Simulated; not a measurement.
Records of electronic-structure calculations.

```json
{"subject": "Simulated STM of 1T-SrClBr, 2 layers, AA", "lattice_ang": [[4.4778, 0.0, 0.0], [-2.2389, 3.8779, 0.0], [0.0, 0.0, 25.9814]], "atoms": [["Br", 0.6667, 0.3333, 0.3272], ["Sr", 0.0, 0.0, 0.3891], ["Cl", 0.3333, 0.6667, 0.4413], ["Br", 0.6667, 0.3333, 0.5586], ["Sr", 1.0, 1.0, 0.6206], ["Cl", 0.3333, 0.6667, 0.6728]], "method": "plane-wave DFT, r2SCAN-D4, built-in PAW; Tersoff-Hamann images (and 1 further level or step)", "program": "unnamed code", "settings_of_one_run": "cutoff 500 eV, 18×18×1 k-mesh, smearing width 0.05 eV, surface 1T-SrClBr, 2 layers, AA, biases (-1.2, -2, -2.8, 1.2, 2, 2.8) V, heights (2.5, 4) Å", "cost": "4 runs, 4.4 min in all on 4 threads of Arm Neoverse V1, shared host (the runs of this entry)", "notes": "The program’s warnings: xc potential rough in thin density. Spin-orbit coupling is left out.", "results": {"ionisation_energy_upper_face": "7.30 eV", "empty_states_sample_bias_plus_2p8_v_setpoint_the_mean_density_at_4_a": "corrugation 0.067 Å, highest over Sr"}}
```

[Logs are printed without paths, hosts, clocks, repeated set-up lines and the standing remarks that a program may print on its own settings, such as how far it seeks lower states.]

[Hosts, paths, dates, database ids (printed as entryN), source tags and the programs' standing remarks are cut or masked in the printed files.]
